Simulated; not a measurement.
# Simulated STM of Co monolayer on Mo(110), started ferromagnetic

What would an STM show on Co monolayer on Mo(110), started ferromagnetic at several biases?

Main program and level: unnamed code; plane-wave DFT, PBE, built-in PAW, in the first sound run; inputs show where later runs differ.

## Step 1: The structure

The cell holds 10 atoms: 8 Mo and 2 Co. Cell: a = 4.455 Å, b = 3.150 Å, c = 25.667 Å, α = 90.0°, β = 90.0°, γ = 90.0°. Vacuum lies along c.

## Step 2: Relaxation

The structure is relaxed first, because levels and dipoles at a surface follow the positions of the outer atoms.

input.yaml reads:

```yaml
crystal:
  lattice:
    - [4.4547727215, 0.0, 0.0]
    - [0.0, 3.15, 0.0]
    - [0.0, 0.0, 25.66655784]
  atoms:
    - { symbol: Mo, position: [0.0, 0.0, 0.3311702353] }
    - { symbol: Mo, position: [0.5, 0.5, 0.3311702353] }
    - { symbol: Mo, position: [0.0, 0.5, 0.4179518901] }
    - { symbol: Mo, position: [0.5, 0.0, 0.4179518901] }
    - { symbol: Mo, position: [0.0, 0.0, 0.5047335448] }
    - { symbol: Mo, position: [0.5, 0.5, 0.5047335448] }
    - { symbol: Mo, position: [0.0, 0.5, 0.5915151995] }
    - { symbol: Mo, position: [0.5, 0.0, 0.5915151995] }
    - { symbol: Co, position: [0.0, 0.0, 0.6688297647], spin: 3.0 }
    - { symbol: Co, position: [0.5, 0.5, 0.6688297647], spin: 3.0 }
magnetization:
  spin_polarized: true
kpoints:
  mp_grid: { grid: [6, 9, 1] }
hamiltonian:
  xc: pbe
scf:
  occupations: { method: fermi_dirac, width: 0.1 }
  convergence: { dr2_threshold: 1.0e-08 }
efield:
  axis: 3
  dipole_correction: true
  ramp_position: 0.97
  ramp_width: 0.06
relax:
  f_tol: 0.015
  max_steps: 90
  constraints: [{ sites: [0, 1, 2, 3] }]
output:
  write_potential: true
  write_density: true
  volumetric_format: npy
```

Command:

```sh
$ dft run input.yaml --threads 4 --pin off --max-ram 6144MiB --backend cpu --events-out ev --progress --plain --runs-dir out
```

Numbers of over 12 decimals in the logs are rounded to 6 here.

What it wrote:

```text
Engine: dft, aarch64-unknown-linux-gnu
Pseudopotentials: kind: paw
Pseudopotential: Mo, paw, valence charge 14, recommended cutoff 420 eV (normal), Mo.paw
Pseudopotential: Co, paw, valence charge 17, recommended cutoff 420 eV (normal), Co.paw
Functional definition: PBE
  parameter kappa = 0.804
  parameter beta = 0.066725
  exchange = pbe_x(kappa = kappa, mu = beta*pi^2/3)
  correlation = pbe_c(beta = beta)
Crystal: 10 atoms, lattice volume = 360.167 Å³
Basis set: ecut = 420 eV, 7057 PW (Γ), exchange–correlation on 60×48×360 points (8 copies of the dense FFT grid, shifted against one another)
Bands: 92, of which v1, the nominal top of the filled ones, is band 73 counted from 1 (72 counted from 0)
Symmetry: 8 space group operations
k-points: 20 of 54
Non-local potential: Mo, projectors of the file, l = 0: 3, l = 1: 2, l = 2: 2, l = 3: 1
Non-local potential: Co, projectors of the file, l = 0: 3, l = 1: 2, l = 2: 3, l = 3: 1
PAW form: soft (Blöchl's): semilocal exchange-correlation on the pseudo side does not see the compensation charge
PAW one-centre angular grid: Mo, 590 points (default); XC on 64 Gauss nodes
PAW one-centre angular grid: Co, 590 points (default); XC on 64 Gauss nodes
Initial density: superposition of atomic densities (neutral atoms: chi_scale 0, normalization atom)
Starting moments: Σ|m| = 6 μB on 2 of 10 sites
Initial wavefunctions: pseudopotential atomic-orbital guess
Functional: x = pbe(κ = 0.804, μ = 0.219515), c = pbe(β = 0.066725)
SCF iter   1: F=—  HF=-49899.800412 eV  |F-HF|=—  |Δ(HF+E_count)|=         —  Δρ=3.45e-2 (↑3.42e-2 ↓3.45e-2)  dr2=4.72e1  dr2_m=4.91e-1  M=4.869 μB ∫|m|=5.237 μB  β_m=1.00  ethr=3.10e-3  p=-0.000 e·Å  D=-4.38e-7 V/Å  ΔV_dip=0.00 eV  dr2_dipole=6.59e0  V_vac-E_F(+/−)=6.31/6.31 eV  ⟨swp⟩=8.3  Hψ=16558  notcnv=0
Mixer restart at iter 1: flushing history
efield: sawtooth ramp at fractional position 0.9700 (set: `efield.ramp_position`, or a place that a band, a saddle search or an elastic batch's reference lends), width 0.0600; the density the first Hamiltonian is built on has a dipole p = -0.000 e·Å; the dipole correction subtracts the counter field D = -4.38e-7 V/Å, which shifts the + side's vacuum level by +0.00 eV against the − side's; the planar-averaged density in the ramp window peaks in size at 7.7e-6 e/Å³
preconditioner: auto → LDOS  [metal: Δε(μ)=0.006 eV  Ē_g=4.714 eV  σ=0.100 eV  W_gap=0.01  n_scr=70 (ndim 8)  ℏωp=15.9 eV  f_vac=0.515  D(μ)=8.65/eV (n_scr^D=52)]
spin=Collinear: LDOS preconditioning applied to the charge; magnetization (m = ρ↑ − ρ↓) channel mixes plain (no charge-response kernel on spin).
SCF iter   2: F=—  HF=-49895.666799 eV  |F-HF|=—  |Δ(HF+E_count)|=    4.13e0  Δρ=1.88e-2 (↑1.86e-2 ↓1.88e-2)  dr2=1.25e1  dr2_m=2.79e-2  M=4.627 μB ∫|m|=5.162 μB  β_m=0.45  ethr=3.10e-3  p=0.006 e·Å  D=3.09e-3 V/Å  ΔV_dip=-0.08 eV  dr2_dipole=1.28e0  V_vac-E_F(+/−)=5.62/5.70 eV  ⟨swp⟩=3.1  Hψ=8069  notcnv=0
density mixer auto → msr1: a metal under ldos (density of states about μ 1.96 of a free-electron gas's, 70 screened modes)
SCF iter   3: F=—  HF=-49894.925004 eV  |F-HF|=—  |Δ(HF+E_count)|=   7.42e-1  Δρ=6.75e-3 (↑6.75e-3 ↓5.64e-3)  dr2=6.10e-1  dr2_m=2.27e-2  M=4.094 μB ∫|m|=4.887 μB  β_m=0.65  ethr=3.10e-3  p=0.023 e·Å  D=1.16e-2 V/Å  ΔV_dip=-0.30 eV  dr2_dipole=2.48e-1  V_vac-E_F(+/−)=4.69/4.99 eV  ⟨swp⟩=4.2  Hψ=7933  notcnv=0
SCF iter   4: F=—  HF=-49895.236316 eV  |F-HF|=—  |Δ(HF+E_count)|=   3.11e-1  Δρ=6.54e-3 (↑5.43e-3 ↓6.54e-3)  dr2=5.72e-2  dr2_m=1.03e-1  M=3.837 μB ∫|m|=4.592 μB  β_m=0.82  ethr=4.18e-4  p=0.027 e·Å  D=1.38e-2 V/Å  ΔV_dip=-0.35 eV  dr2_dipole=2.33e-3  V_vac-E_F(+/−)=4.55/4.90 eV  ⟨swp⟩=2.0  Hψ=5372  notcnv=0
SCF iter   5: F=—  HF=-49895.462477 eV  |F-HF|=—  |Δ(HF+E_count)|=         —  Δρ=1.07e-2 (↑9.47e-3 ↓1.07e-2)  dr2=1.75e-1  dr2_m=3.30e-1  M=3.279 μB ∫|m|=4.008 μB  β_m=0.82  ethr=3.92e-5  p=0.033 e·Å  D=1.64e-2 V/Å  ΔV_dip=-0.42 eV  dr2_dipole=5.56e-2  V_vac-E_F(+/−)=4.39/4.81 eV  ⟨swp⟩=2.7  Hψ=7396  notcnv=0
SCF iter   6: F=—  HF=-49895.466098 eV  |F-HF|=—  |Δ(HF+E_count)|=   3.62e-3  Δρ=4.18e-3 (↑3.77e-3 ↓4.18e-3)  dr2=6.23e-2  dr2_m=4.63e-2  M=3.204 μB ∫|m|=3.887 μB  β_m=0.91  ethr=3.92e-5  p=0.027 e·Å  D=1.35e-2 V/Å  ΔV_dip=-0.35 eV  dr2_dipole=1.02e-2  V_vac-E_F(+/−)=4.37/4.71 eV  ⟨swp⟩=2.0  Hψ=5450  notcnv=0
SCF iter   7: F=—  HF=-49895.484892 eV  |F-HF|=—  |Δ(HF+E_count)|=   1.88e-2  Δρ=3.50e-3 (↑3.50e-3 ↓1.73e-3)  dr2=9.58e-2  dr2_m=3.52e-3  M=3.118 μB ∫|m|=3.776 μB  β_m=0.67  ethr=3.92e-5  p=0.032 e·Å  D=1.61e-2 V/Å  ΔV_dip=-0.41 eV  dr2_dipole=1.87e-3  V_vac-E_F(+/−)=4.25/4.67 eV  ⟨swp⟩=2.9  Hψ=7822  notcnv=0
SCF iter   8: F=—  HF=-49895.465597 eV  |F-HF|=—  |Δ(HF+E_count)|=   1.93e-2  Δρ=5.58e-4 (↑4.56e-4 ↓5.58e-4)  dr2=1.72e-2  dr2_m=5.37e-4  M=3.108 μB ∫|m|=3.761 μB  β_m=0.75  ethr=3.92e-5  p=0.027 e·Å  D=1.34e-2 V/Å  ΔV_dip=-0.34 eV  dr2_dipole=7.76e-3  V_vac-E_F(+/−)=4.31/4.65 eV  ⟨swp⟩=2.2  Hψ=7173  notcnv=0
SCF iter   9: F=—  HF=-49895.465586 eV  |F-HF|=—  |Δ(HF+E_count)|=   1.03e-5  Δρ=2.74e-4 (↑2.74e-4 ↓2.19e-4)  dr2=3.02e-4  dr2_m=1.13e-4  M=3.089 μB ∫|m|=3.731 μB  β_m=0.85  ethr=1.18e-5  p=0.027 e·Å  D=1.33e-2 V/Å  ΔV_dip=-0.34 eV  dr2_dipole=3.79e-5  V_vac-E_F(+/−)=4.32/4.67 eV  ⟨swp⟩=1.9  Hψ=4489  notcnv=0
SCF iter  10: F=—  HF=-49895.465611 eV  |F-HF|=—  |Δ(HF+E_count)|=   2.45e-5  Δρ=1.65e-4 (↑9.73e-5 ↓1.65e-4)  dr2=2.50e-4  dr2_m=1.45e-5  M=3.077 μB ∫|m|=3.721 μB  β_m=0.84  ethr=2.07e-7  p=0.027 e·Å  D=1.33e-2 V/Å  ΔV_dip=-0.34 eV  dr2_dipole=3.75e-5  V_vac-E_F(+/−)=4.33/4.68 eV  ⟨swp⟩=3.0  Hψ=7796  notcnv=0
SCF iter  11: F=—  HF=-49895.465616 eV  |F-HF|=—  |Δ(HF+E_count)|=   5.21e-6  Δρ=7.81e-5 (↑3.49e-5 ↓7.81e-5)  dr2=6.50e-5  dr2_m=5.31e-6  M=3.074 μB ∫|m|=3.720 μB  β_m=0.91  ethr=1.71e-7  p=0.027 e·Å  D=1.34e-2 V/Å  ΔV_dip=-0.35 eV  dr2_dipole=1.24e-5  V_vac-E_F(+/−)=4.33/4.68 eV  ⟨swp⟩=2.0  Hψ=5099  notcnv=0
SCF iter  12: F=—  HF=-49895.465625 eV  |F-HF|=—  |Δ(HF+E_count)|=   8.35e-6  Δρ=4.38e-5 (↑2.43e-5 ↓4.38e-5)  dr2=1.65e-5  dr2_m=1.19e-6  M=3.073 μB ∫|m|=3.720 μB  β_m=0.82  ethr=4.45e-8  p=0.027 e·Å  D=1.35e-2 V/Å  ΔV_dip=-0.35 eV  dr2_dipole=3.02e-8  V_vac-E_F(+/−)=4.33/4.68 eV  ⟨swp⟩=2.9  Hψ=7534  notcnv=0
SCF iter  13: F=—  HF=-49895.465625 eV  |F-HF|=—  |Δ(HF+E_count)|=   4.97e-7  Δρ=1.39e-5 (↑1.39e-5 ↓1.25e-5)  dr2=1.43e-6  dr2_m=3.49e-7  M=3.071 μB ∫|m|=3.719 μB  β_m=0.85  ethr=1.13e-8  p=0.027 e·Å  D=1.36e-2 V/Å  ΔV_dip=-0.35 eV  dr2_dipole=9.50e-8  V_vac-E_F(+/−)=4.33/4.68 eV  ⟨swp⟩=2.4  Hψ=6277  notcnv=0
[...]
SCF iter   4: F=—  HF=-49895.510296 eV  |F-HF|=—  |Δ(HF+E_count)|=   4.88e-6  Δρ=5.56e-5 (↑3.07e-5 ↓5.56e-5)  dr2=6.50e-6  dr2_m=5.02e-6  M=2.733 μB ∫|m|=3.359 μB  β_m=0.74  ethr=3.03e-7  p=0.029 e·Å  D=1.46e-2 V/Å  ΔV_dip=-0.37 eV  dr2_dipole=1.39e-6  V_vac-E_F(+/−)=4.30/4.67 eV  ⟨swp⟩=2.0  Hψ=4258  notcnv=0
SCF iter   5: F=—  HF=-49895.510303 eV  |F-HF|=—  |Δ(HF+E_count)|=   6.65e-6  Δρ=3.88e-5 (↑3.88e-5 ↓9.90e-6)  dr2=5.09e-6  dr2_m=8.37e-7  M=2.734 μB ∫|m|=3.360 μB  β_m=0.65  ethr=4.45e-9  p=0.029 e·Å  D=1.46e-2 V/Å  ΔV_dip=-0.37 eV  dr2_dipole=1.75e-8  V_vac-E_F(+/−)=4.30/4.67 eV  ⟨swp⟩=3.0  Hψ=7787  notcnv=0
SCF iter   6: F=—  HF=-49895.510302 eV  |F-HF|=—  |Δ(HF+E_count)|=   2.07e-7  Δρ=6.83e-6 (↑3.20e-6 ↓6.83e-6)  dr2=1.92e-6  dr2_m=5.28e-8  M=2.734 μB ∫|m|=3.360 μB  β_m=0.62  ethr=3.48e-9  p=0.029 e·Å  D=1.46e-2 V/Å  ΔV_dip=-0.38 eV  dr2_dipole=1.05e-6  V_vac-E_F(+/−)=4.30/4.67 eV  ⟨swp⟩=2.0  Hψ=6739  notcnv=0
SCF iter   7: F=—  HF=-49895.510302 eV  |F-HF|=—  |Δ(HF+E_count)|=   6.98e-8  Δρ=5.56e-6 (↑5.56e-6 ↓3.65e-6)  dr2=2.93e-7  dr2_m=5.46e-8  M=2.734 μB ∫|m|=3.360 μB  β_m=0.81  ethr=1.32e-9  p=0.029 e·Å  D=1.46e-2 V/Å  ΔV_dip=-0.38 eV  dr2_dipole=1.52e-7  V_vac-E_F(+/−)=4.30/4.67 eV  ⟨swp⟩=2.0  Hψ=4290  notcnv=0
SCF iter   8: F=—  HF=-49895.510302 eV  |F-HF|=—  |Δ(HF+E_count)|=   1.45e-7  Δρ=7.06e-6 (↑7.06e-6 ↓1.23e-6)  dr2=1.92e-7  dr2_m=4.57e-8  M=2.734 μB ∫|m|=3.360 μB  β_m=0.57  ethr=2.01e-10  p=0.029 e·Å  D=1.46e-2 V/Å  ΔV_dip=-0.38 eV  dr2_dipole=4.33e-8  V_vac-E_F(+/−)=4.30/4.67 eV  ⟨swp⟩=3.2  Hψ=7487  notcnv=0
SCF iter   9: F=—  HF=-49895.510302 eV  |F-HF|=—  |Δ(HF+E_count)|=   1.94e-8  Δρ=3.18e-6 (↑3.18e-6 ↓8.03e-7)  dr2=4.67e-8  dr2_m=1.02e-8  M=2.734 μB ∫|m|=3.360 μB  β_m=0.36  ethr=1.32e-10  p=0.029 e·Å  D=1.46e-2 V/Å  ΔV_dip=-0.38 eV  dr2_dipole=1.40e-8  V_vac-E_F(+/−)=4.30/4.67 eV  ⟨swp⟩=2.4  Hψ=4992  notcnv=0
SCF iter  10: F=—  HF=-49895.510302 eV  |F-HF|=—  |Δ(HF+E_count)|=   1.96e-9  Δρ=8.31e-7 (↑8.31e-7 ↓5.53e-7)  dr2=2.08e-9  dr2_m=1.28e-9  M=2.734 μB ∫|m|=3.360 μB  β_m=0.50  ethr=3.20e-11  p=0.029 e·Å  D=1.46e-2 V/Å  ΔV_dip=-0.38 eV  dr2_dipole=8.58e-10  V_vac-E_F(+/−)=4.30/4.67 eV  ⟨swp⟩=2.5  Hψ=5999  notcnv=0
SCF iter  11: F=—  HF=-49895.510302 eV  |F-HF|=—  |Δ(HF+E_count)|=   1.06e-8  Δρ=8.66e-7 (↑2.92e-7 ↓8.66e-7)  dr2=1.74e-8  dr2_m=3.34e-10  M=2.734 μB ∫|m|=3.360 μB  β_m=0.54  ethr=1.43e-12  p=0.029 e·Å  D=1.46e-2 V/Å  ΔV_dip=-0.38 eV  dr2_dipole=6.98e-9  V_vac-E_F(+/−)=4.30/4.67 eV  ⟨swp⟩=2.8  Hψ=7264  notcnv=0
SCF iter  12: F=—  HF=-49895.510302 eV  |F-HF|=—  |Δ(HF+E_count)|=  9.24e-10  Δρ=8.69e-7 (↑1.48e-7 ↓8.69e-7)  dr2=1.20e-8  dr2_m=4.81e-10  M=2.734 μB ∫|m|=3.360 μB  β_m=0.63  ethr=1.43e-12  p=0.029 e·Å  D=1.46e-2 V/Å  ΔV_dip=-0.38 eV  dr2_dipole=5.16e-9  V_vac-E_F(+/−)=4.30/4.67 eV  ⟨swp⟩=2.5  Hψ=4782  notcnv=0
SCF iter  13: F=-49895.510302 eV  HF=-49895.510302 eV  |F-HF|=1.96e-10  |Δ(HF+E_count)|=   2.23e-9  Δρ=9.42e-8 (↑9.35e-8 ↓9.42e-8)  dr2=3.56e-11  dr2_m=2.62e-11  M=2.734 μB ∫|m|=3.360 μB  ethr=1.43e-12  p=0.029 e·Å  D=1.46e-2 V/Å  ΔV_dip=-0.38 eV  dr2_dipole=1.57e-11  V_vac-E_F(+/−)=4.30/4.67 eV  ⟨swp⟩=7.1  Hψ=17668  notcnv=0
SCF 4 converged in 13 iterations: F = -49895.510302 eV  dr2 = 3.56e-11
relax step   4: F+E_penalty+E_count = -49895.51030239 eV  Δ(F+E_penalty+E_count) = -1.911e-4 eV  max|allowed force component| = 1.726e-3 eV/Å  Δτ_max = 0.0085 Å  (13 SCF iters, accepted)
NSCF: frozen V_eff on 20 k-points
the band table was solved once a step of the walk had ended and its energy, with any forces and stress, was formed, with the checks that follow a solve (15889 applications of the Hamiltonian). They found nothing against the state; the energy, forces and stress were not computed again (output.eigenvalues in the input reference)
WARN: The output density's exchange-correlation potential varies sharply where the density is thin. Do not read a vacuum level from v_tot or v_xc, or from such a field of the output density. On a cell that repeats whose density bears no net charge and no dipole along the vacuum's axis use v_es (v_loc + v_h of the components); under efield.dipole_correction with no amplitude use v_es + v_field, which holds any externa [...]
SCF converged after 13 iterations
Magnetization: 2.7336 μB (74.3668 up, 71.6332 down)
Absolute magnetization: 3.3687 μB (∫|ρ↑−ρ↓|, with the PAW one-centre terms)
Spin contamination: 0.4892 ħ² per cell (⟨S²⟩ above its minimum at these occupations)
Per-site moments (μB) at R_I (Å): [(-0.00647913, 1.125292), (-0.00647913, 1.125292), (-0.00301624, 1.125292), (-0.00301624, 1.125292), (-0.026025, 1.125292), (-0.026025, 1.125292), (-0.00379645, 1.015731), (-0.00379645, 1.015731), (1.450246, 1.015731), (1.450246, 1.015731)]
Free energy (F): -49895.510302 eV
Harris-Foulkes:  -49895.510302 eV  (|F-HF|=1.96e-10)
Internal energy: -49895.148586 eV  (E = F + TS)
E sigma→0 (E₀):  -49895.329444 eV
Entropy (-TS):   -0.361716 eV (-36.172 meV/atom)
Fermi energy:    5.878926 eV
Dipole field:    D = 0.014621 V/Å  (p = 0.029102 e·Å, saw-weighted, corrected)
Work function:   Φ+ = 4.2960 eV   Φ− = 4.6712 eV
Levels:          The Fermi level and band energies are counted from a zero that moves with the ramp; work functions are not
--- Per-component energies (eV) ---
  E_band       = -3046.204267
  E_kinetic    = 4421.547031
  E_local      = -208678.155134  (includes V_loc(G=0)·N_el)
  E_nonlocal   = 2061.279272
  E_hartree    = 101759.822362
  E_xc         = -1776.941294
  E_vxc        = -2230.113402  (∫ρ·V_xc dr)
  E_paw        = -28646.570641  (= ΣΔE_a)
  E_vpaw       = -2139.890086  (= ΣTr[D̂ρ^β])
  E_aug_tail   = 0.000493  (compensation charges beyond the density's cutoff)
  E_efield     = 0.000213  (sawtooth field / dipole correction)
  E_vefield    = -0.517645  (∫n·V_field dr)
  E_ewald      = 80963.869113
  E_smearing   = -0.361716  (= −TS)
  E_closure    = 0.000000  (closes the sum)
  Σ components = -49895.510302   (vs F -49895.510302, Δ=0.00e0)
--- Forces (eV/Å), atoms counted from 1 ---
  atom   1  Mo     0.00000000     0.00000000     0.55493457
  atom   2  Mo     0.00000000     0.00000000     0.55493457
  atom   3  Mo     0.00000000     0.00000000    -0.55667073
  atom   4  Mo     0.00000000     0.00000000    -0.55667073
  atom   5  Mo    -0.00000000     0.00000000     0.00172572
  atom   6  Mo     0.00000000     0.00000000     0.00172572
  atom   7  Mo    -0.00000000     0.00000000    -0.00056128
  atom   8  Mo    -0.00000000     0.00000000    -0.00056128
  atom   9  Co     0.00000000    -0.00000000     0.00056999
  atom  10  Co     0.00000000     0.00000000     0.00056999
  max |Σ_I F_I| component: 3.46e-6 eV/Å
--- Band table (eV; the first three rows and the last of 40) ---
  k-point 0 ↑: bands = [... 69 lower, 5.0651, 5.1907, 5.2235, 6.0525, 6.4434, 6.4897, 6.5726, 6.8237, ... 15 higher]
  k-point 1 ↑: bands = [... 69 lower, 4.8961, 5.0008, 5.4132, 5.9430, 6.1719, 6.1876, 6.5659, 7.1459, ... 15 higher]
  k-point 2 ↑: bands = [... 69 lower, 4.7192, 5.0078, 5.1706, 5.2517, 5.8962, 6.2173, 6.4548, 6.5690, ... 15 higher]
  k-point 19 ↓: bands = [... 69 lower, 5.9702, 6.2751, 6.2751, 7.0096, 7.0096, 7.2594, 7.2594, 7.4060, ... 15 higher]
--- Relaxed structure (4 steps of the walk, 4 accepted, 0 SCFs on fresh bases) ---
  F+E_penalty+E_count = -49895.51030239 eV   max|allowed force component| = 1.726e-3 eV/Å
  atoms:
    - { symbol: Mo, position: [0.0, 0.0, 0.331170] }
    - { symbol: Mo, position: [0.5, 0.500000, 0.331170] }
    - { symbol: Mo, position: [0.0, 0.500000, 0.417952] }
    - { symbol: Mo, position: [0.5, 0.0, 0.417952] }
    - { symbol: Mo, position: [0, 0, 0.505290] }
    - { symbol: Mo, position: [0.5, 0.500000, 0.505290] }
    - { symbol: Mo, position: [0.0, 0.500000, 0.592736] }
    - { symbol: Mo, position: [0.5, 0, 0.592736] }
    - { symbol: Co, position: [0, 0, 0.666482] }
    - { symbol: Co, position: [0.5, 0.500000, 0.666482] }
```

It took 3.1 min on 4 threads of Arm Neoverse V2, shared host; peak memory 1.6 GiB.

Relaxation path:

| step | energy less that of the first step (eV) | largest force component (eV/Å) |
| --- | --- | --- |
| 1 | 0.0000 | 0.5014 |
| 2 | -0.0364 | 0.1550 |
| 3 | -0.0445 | 0.0192 |
| 4 | -0.0447 | 0.0017 |

The run keeps the 8 symmetry operations that it works with, so distortions that break them were not tested.

The atoms that moved most (Å):

| atom | dx | dy | dz | length |
| --- | --- | --- | --- | --- |
| Co9 | 0.000 | 0.000 | -0.060 | 0.060 |
| Co10 | 0.000 | 0.000 | -0.060 | 0.060 |
| Mo7 | 0.000 | 0.000 | 0.031 | 0.031 |
| Mo8 | 0.000 | 0.000 | 0.031 | 0.031 |
| Mo5 | 0.000 | 0.000 | 0.014 | 0.014 |
| Mo6 | 0.000 | 0.000 | 0.014 | 0.014 |

Numbers from this step:

```yaml
energy_at_zero_smearing: -49895.3294 eV
total_moment: 2.734 μB
work_function_upper_face: 4.296 eV
work_function_lower_face: 4.671 eV
dipole_along_the_normal: 0.02910 e·Å
step_between_the_vacuum_levels: -0.3753 eV
```

Site moment by atom:

| atom | site moment (μB) |
| --- | --- |
| Mo1 | -0.01 |
| Mo2 | -0.01 |
| Mo3 | 0.00 |
| Mo4 | 0.00 |
| Mo5 | -0.03 |
| Mo6 | -0.03 |
| Mo7 | 0.00 |
| Mo8 | 0.00 |
| Co9 | 1.45 |
| Co10 | 1.45 |

The relaxation took 4 steps and lowered the energy by 0.045 eV; the largest force on the free atoms ends at 0.0017 eV/Å.

The work function of the upper face is 4.30 eV.

(Part 1 of 4 ends here.)

[Logs are printed without paths, hosts, clocks, repeated set-up lines and the standing remarks that a program may print on its own settings, such as how far it seeks lower states.]

[Hosts, paths, dates, database ids (printed as entryN), source tags and the programs' standing remarks are cut or masked in the printed files.]
